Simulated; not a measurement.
# One crystal, many levels of theory: ZrS2 (2H monolayer)

What gap does each level of theory give for ZrS2 (2H monolayer), and in what time?

Calculated with an electronic-structure code; density functionals, hybrids and G0W0, plane waves, PAW.

### Step 1. Set-up

The cell holds 3 atoms: 1 Zr and 2 S. Its edges and angles: a = 3.525 Å, b = 3.525 Å, c = 29.500 Å, α = 90.0°, β = 90.0°, γ = 120.0°. Vacuum lies along c.

The structure was relaxed with PBEsol. The runs that relaxed it are not among those shown. The Coulomb interaction is cut off across the vacuum.

The logs state that the PAW files were generated under PBE.

### Step 2. PBEsol on the 6×6×1 mesh

Levels along a band path and on the mesh show where this functional puts the band edges.

This step: DFT, PBEsol, plane waves, PAW; PAW set soft_1.

input.yaml

```yaml
crystal:
  lattice:
    - [3.5252198876, 0.0, 0.0]
    - [-1.7626099438, 3.0529299766, 0.0]
    - [0.0, 0.0, 29.5]
  atoms:
    - { symbol: Zr, position: [0.3333333333, 0.6666666667, 0.5] }
    - { symbol: S, position: [0.6666666667, 0.3333333333, 0.5531178447] }
    - { symbol: S, position: [0.6666666667, 0.3333333333, 0.4468821553] }
  periodic: [true, true, false]
kpoints:
  mp_grid: { grid: [6, 6, 1] }
  band_path:
    path:
      - [0, 0, 0]
      - [0.5, 0, 0]
      - [0.3333333333333, 0.3333333333333, 0]
      - [0, 0, 0]
    npoints: 10
hamiltonian:
  xc: pbesol
  pseudopotentials: { kind: paw, paw: { folder: soft_1 }, xc_functional: pbe }
scf:
  occupations: { method: fermi_dirac, width: 0.02 }
  n_extra_bands: 5
output:
  eigenvalues: true
  forces: true
  stress: true
  write_density: true
  write_potential: true
  elf: true
  volumetric_format: npy
```

Started as:

```bash
$ dft run input.yaml --threads 4 --pin off --max-ram 17510MiB --backend cpu --events-out ev --progress --plain --runs-dir out
```

Numbers of over 12 decimals in the logs are rounded to 6 here.

Log:

```text
scf.n_extra_bands = 5 over 12 filled bands (N_el = 24.0): the run solves 17 bands
Engine: dft, aarch64-unknown-linux-gnu
Pseudopotentials: kind: paw
Pseudopotential: Zr, paw, valence charge 12, recommended cutoff 420 eV (normal), soft_1/Zr.paw
Pseudopotential: S, paw, valence charge 6, recommended cutoff 420 eV (normal), soft_1/S.paw
Functional definition: PBEsol
  exchange = pbesol_x
  correlation = pbesol_c
Crystal: 3 atoms, lattice volume = 317.486 Å³
Basis set: ecut = 420 eV, 6153 PW (Γ), exchange–correlation on 48×48×400 points (8 copies of the dense FFT grid, shifted against one another)
Bands: 17, of which v1, the nominal top of the filled ones, is band 12 counted from 1 (11 counted from 0)
Symmetry: 12 space group operations
Space group: P-6m2 (ITA 187), of the structure as read, at distance tolerance 6.8e-5 Å
k-points: 7 of 36 (time reversal used)
Non-local potential: Zr, projectors of the file, l = 0: 3, l = 1: 2, l = 2: 2, l = 3: 1
Non-local potential: S, projectors of the file, l = 0: 2, l = 1: 2, l = 2: 1
PAW form: soft (Blöchl's): semilocal exchange-correlation on the pseudo side does not see the compensation charge
PAW frozen core: Zr, regenerated for the run's functional, and the local potential with it (the file was generated under x = pbe(κ = 0.804, μ = 0.219515), c = pbe(β = 0.066725))
PAW frozen core: S, regenerated for the run's functional, and the local potential with it (the file was generated under x = pbe(κ = 0.804, μ = 0.219515), c = pbe(β = 0.066725))
PAW one-centre angular grid: Zr, 590 points (default); XC on 64 Gauss nodes
PAW one-centre angular grid: S, 110 points (default); XC on 64 Gauss nodes
Initial density: superposition of atomic densities (neutral atoms: chi_scale 0, normalization atom)
Initial wavefunctions: pseudopotential atomic-orbital guess
Functional: x = pbesol(κ = 0.804, μ = 0.123457), c = pbesol(β = 0.046)
SCF iter   1: F=—  HF=-5903.359082 eV  |F-HF|=—  |Δ(HF+E_count)|=         —  Δρ=2.22e-2  dr2=2.49e0  ethr=3.10e-3  ⟨swp⟩=18.3  Hψ=1344  notcnv=0
preconditioner: auto → none  [insulator: Δε(μ)=1.579 eV  Ē_g=8.790 eV  σ=0.020 eV  W_gap=1.00  n_scr=16 (ndim 8)  ℏωp=8.3 eV  f_vac=0.753  D(μ)=0.00/eV (n_scr^D=0)  ε∞_Penn≈1.9]
SCF iter   2: F=—  HF=-5902.767820 eV  |F-HF|=—  |Δ(HF+E_count)|=   5.91e-1  Δρ=1.30e-2  dr2=1.05e0  ethr=3.10e-3  ⟨swp⟩=5.0  Hψ=414  notcnv=0  defer=7
SCF iter   3: F=—  HF=-5902.680376 eV  |F-HF|=—  |Δ(HF+E_count)|=   8.74e-2  Δρ=7.49e-3  dr2=5.38e-1  ethr=3.10e-3  ⟨swp⟩=4.9  Hψ=292  notcnv=0  defer=8
SCF iter   4: F=—  HF=-5902.597964 eV  |F-HF|=—  |Δ(HF+E_count)|=   8.24e-2  Δρ=3.84e-3  dr2=8.88e-2  ethr=2.24e-3  ⟨swp⟩=1.9  Hψ=188  notcnv=0  defer=7
SCF iter   5: F=—  HF=-5902.587713 eV  |F-HF|=—  |Δ(HF+E_count)|=   1.03e-2  Δρ=7.83e-4  dr2=1.65e-3  ethr=3.70e-4  ⟨swp⟩=3.4  Hψ=219  notcnv=0  defer=7
SCF iter   6: F=—  HF=-5902.588310 eV  |F-HF|=—  |Δ(HF+E_count)|=   5.97e-4  Δρ=2.70e-4  dr2=3.32e-4  ethr=6.87e-6  ⟨swp⟩=3.1  Hψ=270  notcnv=0  defer=7
SCF iter   7: F=—  HF=-5902.588273 eV  |F-HF|=—  |Δ(HF+E_count)|=   3.67e-5  Δρ=6.26e-5  dr2=1.93e-5  ethr=1.38e-6  ⟨swp⟩=3.1  Hψ=228  notcnv=0  defer=7
SCF iter   8: F=—  HF=-5902.588211 eV  |F-HF|=—  |Δ(HF+E_count)|=   6.21e-5  Δρ=2.94e-5  dr2=3.02e-6  ethr=8.04e-8  ⟨swp⟩=3.4  Hψ=235  notcnv=0  defer=7
SCF iter   9: F=-5902.588210 eV  HF=-5902.588210 eV  |F-HF|=3.26e-8  |Δ(HF+E_count)|=   7.74e-7  Δρ=2.12e-6  dr2=3.82e-8  ethr=4.17e-10  ⟨swp⟩=26.1  Hψ=1591  notcnv=0
SCF 1 converged in 9 iterations: F = -5902.588210 eV  dr2 = 3.82e-8
[...]
NSCF: frozen V_eff on 31 k-points
SCF converged after 9 iterations
Free energy (F): -5902.588210 eV
Harris-Foulkes:  -5902.588210 eV  (|F-HF|=3.26e-8)
Internal energy: -5902.588210 eV  (E = F + TS)
E sigma→0 (E₀):  -5902.588210 eV
Fermi energy:    -6.403641 eV
--- Per-component energies (eV) ---
  E_band       = -487.479606
  E_kinetic    = 527.469415
  E_local      = -29782.331533  (includes V_loc(G=0)·N_el)
  E_nonlocal   = 144.335014
  E_hartree    = 14542.675102
  E_xc         = -330.061149
  E_vxc        = -347.927764  (∫ρ·V_xc dr)
  E_paw        = -4094.057716  (= ΣΔE_a)
  E_vpaw       = -114.395343  (= ΣTr[D̂ρ^β])
  E_aug_tail   = -0.000024  (compensation charges beyond the density's cutoff)
  E_ewald      = 13089.093061
  E_core_change = 0.289620  (= ΣΔE_core)
  E_smearing   = -0.000000  (= −TS)
  E_closure    = -0.000000  (closes the sum)
  Σ components = -5902.588210   (vs F -5902.588210, Δ=0.00e0)
--- Forces (eV/Å), atoms counted from 1 ---
  atom   1  Zr     0.00000000    -0.00000000    -0.00000000
  atom   2  S      0.00000000    -0.00000000     0.00014138
  atom   3  S      0.00000000    -0.00000000    -0.00014138
  max |Σ_I F_I| component: 3.70e-16 eV/Å
--- 2D stress c σ (N/m, compression-positive) ---
        0.003861       0.000000       0.000000
        0.000000       0.003861       0.000000
        0.000000       0.000000       0.000000
  P = ½ c Tr σ = 0.0039 N/m
--- Band table (eV; the first three rows and the last of 7) ---
  k-point 0: bands = [... 8 lower, -8.4082, -7.4146, -7.4146, -7.1995, -4.4537, -2.9821, -2.9821, -2.8580, ... 1 higher]
  k-point 1: bands = [... 8 lower, -8.3220, -8.1440, -7.8371, -6.9197, -5.0503, -2.9915, -2.9554, -2.9139, ... 1 higher]
  k-point 2: bands = [... 8 lower, -9.3451, -8.4690, -7.6411, -7.1454, -5.9147, -2.9254, -2.5734, -2.2459, ... 1 higher]
  k-point 6: bands = [... 8 lower, -9.4260, -9.2158, -8.3228, -7.4524, -5.2562, -3.7119, -1.6328, -1.5290, ... 1 higher]
```

The job ended after 3.4 s (4 threads of Arm Neoverse V1, shared host; peak memory 0.51 GiB).

Numbers from this step:

```yaml
filled_bands: 12
gap: 0.9009 eV
valence_top_at: k = (0.133, 0.133, 0.000)
conduction_bottom_at: k = (0.400, 0.000, 0.000)
least_direct_gap: 1.126 eV
cell_height: 29.5 Å
thickness_between_outer_atoms: 3.134 Å
ionisation_potential_top_face: 6.851 eV
electron_affinity_top_face: 5.950 eV
```

Over mesh and path the gap is 0.901 eV, from k = (0.133, 0.133, 0.000) to k = (0.400, 0.000, 0.000). The least direct gap found is 1.126 eV, at k = (0.200, 0.200, 0.000). On the 6×6×1 mesh alone the same run gives 0.982 eV, so that mesh misses an edge of PBEsol: 0.982 − 0.901 = +0.081 eV.

### Step 3. PBEsol+SOC on the 9×9×1 mesh

This run has two-component orbitals with spin-orbit coupling.

This step: DFT, PBEsol with spin-orbit coupling, plane waves, PAW; PAW set soft_1.

input.yaml, as its differences from that of step 2:

```diff
@@ -11,3 +11,3 @@
 kpoints:
-  mp_grid: { grid: [6, 6, 1] }
+  mp_grid: { grid: [9, 9, 1] }
   band_path:
@@ -21,6 +21,9 @@
   xc: pbesol
-  pseudopotentials: { kind: paw, paw: { folder: soft_1 }, xc_functional: pbe }
+  pseudopotentials: { kind: paw_fr, paw: { folder: soft_1 }, xc_functional: pbe }
 scf:
   occupations: { method: fermi_dirac, width: 0.02 }
-  n_extra_bands: 5
+  n_extra_bands: 10
+magnetization:
+  noncollinear: true
+  spin_orbit: true
 output:
@@ -29,5 +32 @@
   stress: true
-  write_density: true
-  write_potential: true
-  elf: true
-  volumetric_format: npy
```

Log:

```text
[...]
non-collinear run that drives no moment, with spin-orbit: no starting moment large enough to seed its density (crystal.atoms[].spin), no starting occupations that ask for one, no magnetisation constraint and no magnetic field, so the semilocal B_xc is pinned to zero
Crystal: 3 atoms, lattice volume = 317.486 Å³
Basis set: ecut = 420 eV, 6153 PW (Γ), exchange–correlation on 48×48×400 points (8 copies of the dense FFT grid, shifted against one another)
Bands: 34, of which v1, the nominal top of the filled ones, is band 24 counted from 1 (23 counted from 0)
Symmetry: 12 space group operations + 12 with time reversal
[...]
k-points: 12 of 81 (time reversal used)
Projection manifold: j_resolved (fully-relativistic pseudo-atomic orbitals)
[...]
Fermi energy:    -6.388565 eV
[...]
--- Forces (eV/Å), atoms counted from 1 ---
  atom   1  Zr     0.00000000    -0.00000000    -0.00000000
  atom   2  S      0.00000000    -0.00000000     0.00572188
  atom   3  S      0.00000000    -0.00000000    -0.00572188
  max |Σ_I F_I| component: 4.81e-16 eV/Å
--- 2D stress c σ (N/m, compression-positive) ---
       -0.022163       0.000000       0.000000
        0.000000      -0.022163       0.000000
        0.000000       0.000000       0.000000
  P = ½ c Tr σ = -0.0222 N/m
--- Band table (eV; the first three rows and the last of 12) ---
  k-point 0: bands = [... 20 lower, -7.3843, -7.3843, -7.1998, -7.1998, -4.4524, -4.4524, -3.0104, -3.0104, ... 6 higher]
  k-point 1: bands = [... 20 lower, -7.6248, -7.6248, -6.9372, -6.9372, -4.7272, -4.7272, -3.0381, -3.0381, ... 6 higher]
  k-point 2: bands = [... 20 lower, -7.9759, -7.9759, -6.9791, -6.9791, -5.4128, -5.4128, -3.0258, -3.0258, ... 6 higher]
  k-point 11: bands = [... 20 lower, -8.3480, -8.2978, -7.4580, -7.4482, -5.2974, -5.2128, -3.7124, -3.7097, ... 6 higher]
[key lines of the parts left out:]
SCF converged after 8 iterations
Magnetization: |M| = 0.0000 μB,  M = (+0.0000, +0.0000, +0.0000) μB
Free energy (F): -5903.438188 eV
```

Wall time 25 s (4 threads); peak memory 1.2 GiB; 98 s of CPU time.

Numbers from this step:

```
filled bands                    : 24
gap                             : 0.8895 eV
valence top at                  : k = (0.111, 0.111, 0.000)
conduction bottom at            : k = (0.400, 0.000, 0.000)
least direct gap                : 1.097 eV
cell height                     : 29.5 Å
thickness between outer atoms   : 3.134 Å
ionisation potential (top face) : 6.838 eV
electron affinity (top face)    : 5.949 eV
```

Over mesh and path the gap is 0.889 eV, from k = (0.111, 0.111, 0.000) to k = (0.400, 0.000, 0.000). The least direct gap found is 1.097 eV, at k = (0.200, 0.200, 0.000). On the 9×9×1 mesh alone the same run gives 0.925 eV, so that mesh misses an edge of PBEsol+SOC: 0.925 − 0.889 = +0.036 eV. PBEsol+SOC against PBEsol: 0.889 − 0.901 = −0.012 eV. The runs also differ in mesh (6×6×1 and 9×9×1), and the valence top lies at another k point, so how much of this comes from spin-orbit coupling alone is not known.

### Step 4. r2SCAN on the 9×9×1 mesh

r2SCAN is a meta-GGA: it depends on the kinetic-energy density as well as on the density and its gradient.

This step: DFT, r2SCAN, plane waves, PAW; PAW set soft_1.

input.yaml, the sections that differ from step 3:

```yaml
kpoints:
  mp_grid: { grid: [9, 9, 1] }
  band_path:
    path:
      - [0.0, 0.0, 0.0]
      - [0.5, 0.0, 0.0]
      - [0.3333333333, 0.3333333333, 0.0]
      - [0.1333333333, 0.1333333333, 0.0]
      - [0.4, 0.0, 0.0]
      - [0.2, 0.2, 0.0]
    npoints: 1
hamiltonian:
  xc: r2scan
  pseudopotentials: { kind: paw, paw: { folder: soft_1 } }
scf:
  occupations: { method: fixed }
  n_extra_bands: 5
# crystal, output: as in step 3
# magnetization: removed
```

Log:

```text
[...]
Crystal: 3 atoms, lattice volume = 317.486 Å³
Basis set: ecut = 500 eV, 8027 PW (Γ), exchange–correlation on 108×108×864 points (64 copies of the dense FFT grid, shifted against one another)
Bands: 17, of which v1, the nominal top of the filled ones, is band 12 counted from 1 (11 counted from 0)
Symmetry: 12 space group operations
[...]
k-point 0: bands = [... 8 lower, -8.7579, -7.7832, -7.7832, -7.5094, -4.3438, -3.0045, -3.0045, -2.8222, ... 1 higher]
  k-point 1: bands = [... 8 lower, -8.6360, -8.3250, -7.9971, -7.2536, -4.6382, -3.0153, -2.8980, -2.8602, ... 1 higher]
  k-point 2: bands = [... 8 lower, -9.0599, -8.4481, -8.3318, -7.2888, -5.3442, -2.9892, -2.7258, -2.7033, ... 1 higher]
  k-point 11: bands = [... 8 lower, -9.7439, -9.5870, -8.6530, -7.7922, -5.2528, -3.5753, -1.5898, -1.4479, ... 1 higher]
[key lines of the parts left out:]
SCF converged after 10 iterations
Free energy (F): -6011.361175 eV
Fermi energy:    -7.162939 eV
P = ½ c Tr σ = 2.1551 N/m
```

It took 7.8 s on 4 threads; peak memory 1.1 GiB; 29 s of CPU time.

This step gave:

```yaml
gap: 1.281 eV
valence_top_at: k = (0.111, 0.111, 0.000)
conduction_bottom_at: k = (0.400, 0.000, 0.000)
least_direct_gap: 1.487 eV
ionisation_potential_top_face: 7.163 eV
electron_affinity_top_face: 5.882 eV
```

Over mesh and listed points the gap is 1.281 eV, from k = (0.111, 0.111, 0.000) to k = (0.400, 0.000, 0.000). The least direct gap found is 1.487 eV, at k = (0.200, 0.200, 0.000). On the 9×9×1 mesh alone the same run gives 1.318 eV, so that mesh misses an edge of r2SCAN: 1.318 − 1.281 = +0.037 eV. r2SCAN against PBEsol: 1.281 − 0.901 = +0.380 eV. The runs also differ in mesh (6×6×1 and 9×9×1) and plane-wave cutoff (420 eV and 500 eV), and the valence top lies at another k point, so how much of this comes from the functional alone is not known.

### Step 5. HSE06 on the 6×6×1 mesh

HSE06 mixes in a quarter of exact exchange at short range.

This step: DFT, HSE06, plane waves, PAW; PAW set soft_1.

input.yaml, as its differences from that of step 4:

```diff
@@ -11,3 +11,3 @@
 kpoints:
-  mp_grid: { grid: [9, 9, 1] }
+  mp_grid: { grid: [6, 6, 1] }
   band_path:
@@ -22,3 +22,3 @@
 hamiltonian:
-  xc: r2scan
+  xc: hse06
   pseudopotentials: { kind: paw, paw: { folder: soft_1 } }
@@ -27,5 +27,4 @@
   n_extra_bands: 5
+  convergence: { dr2_threshold: 1.0e-10 }
 output:
   eigenvalues: true
-  forces: true
-  stress: true
```

Log:

```text
[...]
davidson cushion auto → on  (no smearing: the cushion is to keep the highest requested band from converging to the state above it; pin scf.eigensolver.cushion to override)
Crystal: 3 atoms, lattice volume = 317.486 Å³
Basis set: ecut = 420 eV, 6153 PW (Γ)
Bands: 17, of which v1, the nominal top of the filled ones, is band 12 counted from 1 (11 counted from 0)
Symmetry: 12 space group operations
[...]
k-points: 7 of 36 (time reversal used)
[...]
k-point 0: bands = [... 8 lower, -9.1892, -8.1334, -8.1334, -7.9172, -4.0516, -2.7242, -2.7242, -2.4581, ... 1 higher]
  k-point 1: bands = [... 8 lower, -9.1328, -8.9173, -8.6000, -7.6285, -4.7216, -2.6704, -2.5957, -2.4994, ... 1 higher]
  k-point 2: bands = [... 8 lower, -10.2697, -9.3121, -8.4047, -7.8766, -5.6879, -2.4969, -2.0575, -1.8893, ... 1 higher]
  k-point 6: bands = [... 8 lower, -10.3360, -10.1619, -9.1567, -8.2309, -5.0066, -3.2272, -1.2320, -1.0053, ... 1 higher]
  the weakly bound empty levels are not read free of the cell's end (exact_exchange)
[key lines of the parts left out:]
Free energy (F): -5995.690495 eV
Fermi energy:    -7.614102 eV
```

Run time: 59 s. Hardware: 4 threads; peak memory 3.8 GiB; 3.7 min of CPU time.

This step gave:

- gap: 1.800 eV
- valence top at: k = (0.133, 0.133, 0.000)
- conduction bottom at: k = (0.400, 0.000, 0.000)
- least direct gap: 2.094 eV
- ionisation potential (top face): 7.562 eV
- electron affinity (top face): 5.762 eV
- exact-exchange fraction: 0.25

Over mesh and listed points the gap is 1.800 eV, from k = (0.133, 0.133, 0.000) to k = (0.400, 0.000, 0.000). The least direct gap found is 2.094 eV, at k = (0.200, 0.200, 0.000). On the 6×6×1 mesh alone the same run gives 1.894 eV, so that mesh misses an edge of HSE06: 1.894 − 1.800 = +0.094 eV. HSE06 against PBEsol: 1.800 − 0.901 = +0.899 eV, with the same mesh, files and cutoff, and both edges at the same k points.

### Step 6. PBE0 on the 6×6×1 mesh

PBE0 mixes in a quarter of exact exchange at all distances.

This step: DFT, PBE0, plane waves, PAW; PAW set soft_1.

input.yaml, as its differences from that of step 5:

```diff
@@ -22,3 +22,3 @@
 hamiltonian:
-  xc: hse06
+  xc: pbe0
   pseudopotentials: { kind: paw, paw: { folder: soft_1 } }
@@ -27,3 +27,2 @@
   n_extra_bands: 5
-  convergence: { dr2_threshold: 1.0e-10 }
 output:
```

Log:

```text
[...]
Crystal: 3 atoms, lattice volume = 317.486 Å³
Basis set: ecut = 420 eV, 6153 PW (Γ)
Bands: 17, of which v1, the nominal top of the filled ones, is band 12 counted from 1 (11 counted from 0)
Symmetry: 12 space group operations
[...]
k-points: 7 of 36 (time reversal used)
[...]
k-point 0: bands = [... 8 lower, -9.5881, -8.5039, -8.5039, -8.2999, -3.6857, -2.3741, -2.3741, -2.0822, ... 1 higher]
  k-point 1: bands = [... 8 lower, -9.5271, -9.3107, -8.9818, -8.0036, -4.3606, -2.3208, -2.2237, -2.1311, ... 1 higher]
  k-point 2: bands = [... 8 lower, -10.6807, -9.7092, -8.7826, -8.2615, -5.3467, -2.1281, -1.6845, -1.5284, ... 1 higher]
  k-point 6: bands = [... 8 lower, -10.7526, -10.5658, -9.5567, -8.6250, -4.6450, -2.8573, -0.8662, -0.6288, ... 1 higher]
  the weakly bound empty levels are not read free of the cell's end (exact_exchange)
[key lines of the parts left out:]
Free energy (F): -5995.792402 eV
Fermi energy:    -7.992220 eV
```

Run time: 59 s. Hardware: 4 threads; peak memory 3.8 GiB; 3.7 min of CPU time.

Numbers from this step:

- gap: 2.510 eV
- valence top at: k = (0.133, 0.133, 0.000)
- conduction bottom at: k = (0.400, 0.000, 0.000)
- least direct gap: 2.822 eV
- ionisation potential (top face): 7.936 eV
- electron affinity (top face): 5.427 eV
- exact-exchange fraction: 0.25

Over mesh and listed points the gap is 2.510 eV, from k = (0.133, 0.133, 0.000) to k = (0.400, 0.000, 0.000). The least direct gap found is 2.822 eV, at k = (0.200, 0.200, 0.000). On the 6×6×1 mesh alone the same run gives 2.605 eV, so that mesh misses an edge of PBE0: 2.605 − 2.510 = +0.095 eV. PBE0 against HSE06: 2.510 − 1.800 = +0.710 eV, with the same mesh, files and cutoff, and both edges at the same k points.

(Part 1 of 2 ends here.)

[Paths, hosts, dates, memory and timing lines, banners, echoed tables and standing remarks are left out of the program output.]

[Logs are printed without paths, hosts, clocks, repeated set-up lines and the standing remarks that a program may print on its own settings, such as how far it seeks lower states.]

[Runs of the session that timed out or met a known fault of the program may be left out.]

[Cells called generated may have been cut or substituted from an entry of the Crystallography Open Database or the Materials Project.]

[Hosts, paths, dates, database ids (printed as entryN), source tags and the programs' standing remarks are cut or masked in the printed files.]
